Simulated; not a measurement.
# Band gap of AlGaAs2 (zincblende [001] superlattice) from density functionals to GW, part 2 of 2

Wanted: a ladder of band gaps for AlGaAs2 (zincblende [001] superlattice), from density functionals to G0W0.

Density functionals, hybrids and G0W0, plane waves, PAW. Known limits of the many-body steps: finite bands, screening cutoff and k mesh; no spin-orbit coupling in G0W0; d shells not analysed.

So far. Step 3 (PBEsol+SOC on the 6×6×2 mesh): Over mesh and listed points the gap is 0.966 eV, direct, at k = Γ. PBEsol+SOC against PBEsol: 0.966 − 1.068 = −0.102 eV, with the same mesh, set of files (read in its fully relativistic form for the spin-orbit run) and cutoff, and both edges at the same k points.

### 5. G0W0@PBEsol, 4×4×2 mesh, 815 empty bands, screening to 120 eV

G0W0 replaces the xc potential by a self-energy built once from the orbitals of the start. Levels are corrected in the window of bands that the input names, at points of the mesh.

This step: G0W0 on PBEsol, plane waves, PAW.

Input file input.yaml:

```yaml
crystal:
  lattice:
    - [4.0119392945, 0.0, 0.0]
    - [0.0, 4.0119825567, 0.0]
    - [0.0, 0.0, 16.9639990008]
  atoms:
    - { symbol: Ga, position: [0.0, 0.0, 0.041883131] }
    - { symbol: As, position: [0.5, 0.0, 0.1250030985] }
    - { symbol: Ga, position: [0.5, 0.5, 0.2080747316] }
    - { symbol: As, position: [0.0, 0.5, 0.2911462969] }
    - { symbol: Ga, position: [0.0, 0.0, 0.3742615825] }
    - { symbol: As, position: [0.5, 0.0, 0.4576570677] }
    - { symbol: Al, position: [0.5, 0.5, 0.5409535735] }
    - { symbol: As, position: [0.0, 0.5, 0.6244927567] }
    - { symbol: Al, position: [0.0, 0.0, 0.7080706728] }
    - { symbol: As, position: [0.5, 0.0, 0.7916495587] }
    - { symbol: Al, position: [0.5, 0.5, 0.8751865784] }
    - { symbol: As, position: [0.0, 0.5, 0.958483386] }
kpoints:
  mp_grid: { grid: [4, 4, 2] }
hamiltonian:
  xc: pbesol
  pseudopotentials: { kind: paw, paw: { folder: "./paw" } }
scf:
  occupations: { method: fixed }
gw:
  n_empty_bands: 815
  ecut_chi: 120.0
  qp_bands: [v4, c4]
  qp_kpoints: band_edges
  screening: { model: contour_deformation }
```

Run with:

```
dft run input.yaml --threads 3 --pin off --max-ram 92160MiB --backend cuda --events-out ev --progress --plain --runs-dir out --devices 1 --max-vram 13GiB
```

Numbers of over 12 decimals in the logs are rounded to 6 here.

Output:

```text
[...]
GPUs: using 1 of 1 available (devices: 1).
[...]
GPU FFT provider: cuFFT
GPU libraries: cuBLAS 13.8.2, cuFFT 12.4.0, cuSOLVER 12.3.4
Crystal: 12 atoms, lattice volume = 273.050 Å³
Basis set: ecut = 420 eV, 5297 PW (Γ)
Bands: 83, of which v1, the nominal top of the filled ones, is band 69 counted from 1 (68 counted from 0)
Symmetry: 4 space group operations
[...]
k-points: 18 of 32
[...]
0    73      8.5925    -7.1103    -3.8167   -11.0484  0.7809     8.7142     8.7139  root
[...]
17    70      8.5463    -6.0346    -3.7488    -9.8751  0.7798     8.6381     8.6379  root
    17    71      8.5463    -6.0346    -3.7488    -9.8751  0.7798     8.6381     8.6379  root
    17    72      8.8731    -6.8300    -3.7732   -10.6813  0.7827     8.9512     8.9511  root
    17    73      8.8731    -6.8300    -3.7732   -10.6813  0.7827     8.9512     8.9511  root
[key lines of the parts left out:]
SCF converged after 10 iterations
Free energy (F): -41685.656359 eV
Fermi energy:    6.875948 eV
```

Wall time 2.6 min (1 × NVIDIA H100 80GB HBM3 (shared by 6 runs) with 3 threads of AMD EPYC 7R13 (Zen 3), shared host); peak memory 4.5 GiB.

Numbers from this step:

```yaml
bands_summed: 884
rpa_eps_infinity_on_this_mesh_eigenvalues: 13.67, 17.67, 17.67
plane_waves_in_the_screening_matrix: 803
g0w0_gap_over_the_corrected_points: 1.801 eV
k_of_the_valence_top: 0, 0, 0
k_of_the_conduction_bottom: 0, 0, -0.5
starting_gap_on_the_mesh: 1.061 eV
z_at_the_valence_top: 0.7687
z_at_the_conduction_bottom: 0.7805
least_direct_g0w0_gap_over_the_corrected_points: 1.815 eV
```

Over 12 of 18 irreducible mesh points the G0W0 gap is 1.801 eV, from k = Γ to k = (0.000, 0.000, -0.500). The PBEsol gap of this run on the mesh is 1.061 eV. Other states bound it: the two that bound the G0W0 gap lie 1.230 eV apart in PBEsol, so state for state the correction is 1.801 − 1.230 = +0.571 eV, while gap against gap it is 1.801 − 1.061 = +0.740 eV. The program's warnings for this run: near symmetry operations not taken; pseudo functional mismatch.

### 6. The ladder

Each gap is the least one over the points named; times are wall times on shared hosts, not benchmarks. A G0W0 time includes the run's own self-consistent start. Runs with listed points see these and the mesh alone, so an edge that moves elsewhere is missed. Rows marked * are further runs, not shown as steps, whose inputs differ from the G0W0 step on the same start in the columns given; solver thresholds can differ too. Symmetry makes (0.000, 0.000, 0.500) and (0.000, 0.000, -0.500) one point.

| level | mesh | files, cutoff | bands summed, screening | points | gap (eV) | valence top | conduction bottom | least direct gap (eV) | time |
| --- | --- | --- | --- | --- | --- | --- | --- | --- | --- |
| PBEsol | 6×6×2 | soft_1 PAW, 420 eV | - | mesh and path | 1.068 | Γ | Γ | 1.068 | 30 s |
| PBEsol+SOC | 6×6×2 | soft_1 PAW, 420 eV | - | mesh and listed points | 0.966 | Γ | Γ | 0.966 | 30 s |
| HSE06 | 4×4×2 | soft_1 PAW, 420 eV | - | mesh and listed points | 1.960 | Γ | (0.000, 0.000, 0.500) | 1.985 | 88 s |
| G0W0@PBEsol* | 4×4×2 | soft_1 PAW, 420 eV | 275, 48 eV | 12 of 18 irreducible mesh points | 1.520 | Γ | Γ | 1.520 | 38 s |
| G0W0@PBEsol | 4×4×2 | soft_1 PAW, 420 eV | 884, 120 eV | 12 of 18 irreducible mesh points | 1.801 | Γ | (0.000, 0.000, -0.500) | 1.815 | 2.6 min |

### 7. What came out

| Quantity | Value |
| --- | --- |
| PBEsol, over mesh and path | 1.068 eV |
| PBEsol+SOC, over mesh and listed points | 0.966 eV |
| HSE06, over mesh and listed points | 1.960 eV |
| G0W0@PBEsol (884 bands, 4×4×2), over 12 of 18 irreducible mesh points | 1.801 eV |
| known limits | finite bands, screening cutoff and k mesh; no spin-orbit coupling in G0W0; d shells not analysed |

What this shows: The rows run from 0.966 eV (PBEsol+SOC) to 1.960 eV (HSE06). They differ in mesh, bands and screening cutoff of G0W0 and the points over which the gap was sought as well as in level, so only pairs that share these are like for like. PBEsol+SOC against PBEsol: 0.966 − 1.068 = −0.102 eV, with the same mesh, set of files (read in its fully relativistic form for the spin-orbit run) and cutoff, and both edges at the same k points. The spin-orbit run sees mesh and listed points alone, so its gap is an upper bound: the coupling can move an edge off these points, the more so as this crystal has no centre of inversion, and the change over the zone, its sign included where it is small, is not known. G0W0@PBEsol (884 bands, 4×4×2) moves the gap of its own start on the mesh by 1.801 − 1.061 = +0.740 eV, with other states at the edges (they lie 1.230 eV apart at the start). Both edges that PBEsol shows over mesh and path lie at k points where levels were corrected. G0W0 has the conduction bottom at another k point than that. Levels at other points were not corrected, so a lower G0W0 gap elsewhere in the zone is not ruled out. What spin-orbit coupling does to the G0W0 levels was not computed, so no sum with the G0W0 gap is formed. For G0W0@PBEsol: from 275 bands and 48 eV to 884 bands and 120 eV the gap moves by 1.801 − 1.520 = +0.281 eV; bands and screening cutoff rise together, so their parts are not told apart. The states that bound the gap change along the series, so no limit is drawn and it is not known. For G0W0@PBEsol (884 bands, 4×4×2): the program's warnings for this run: near symmetry operations not taken; pseudo functional mismatch. For the further run with 275 bands on the 4×4×2 mesh, the program warns: near symmetry operations not taken; pseudo functional mismatch. The G0W0 runs are scalar-relativistic. One-shot GW is known to converge slowly in bands for compounds with shallow d shells. The cell holds Ga; the filling of the d shell and its place against the gap were not analysed here. No pair of G0W0 runs that differ in the mesh alone is shown (4×4×2 is a supercell whose nearest images lie 16 Å apart), so the error from the mesh is not known here. G0W0 is shown with one set of atomic data (soft_1 PAW), so the error from the files is not known here.

[Paths, hosts, dates, memory and timing lines, banners, echoed tables and standing remarks are left out of the program output.]

[Logs are printed without paths, hosts, clocks, repeated set-up lines and the standing remarks that a program may print on its own settings, such as how far it seeks lower states.]

[Runs of the session that timed out or met a known fault of the program may be left out.]

[Cells called generated may have been cut or substituted from an entry of the Crystallography Open Database or the Materials Project.]

[Hosts, paths, dates, database ids (printed as entryN), source tags and the programs' standing remarks are cut or masked in the printed files.]

[Where an RPA ε∞ is given, it is that of the G0W0 mesh and is not shown converged in it. Names of k-points follow the symmetry that the program found, which can be lower than the space group named. Band edges on a path are those of the sampled points; other points can move an edge, and change direct to indirect where valleys lie close.]

[Hybrid gaps are those of their k-mesh and are not shown converged in it.]
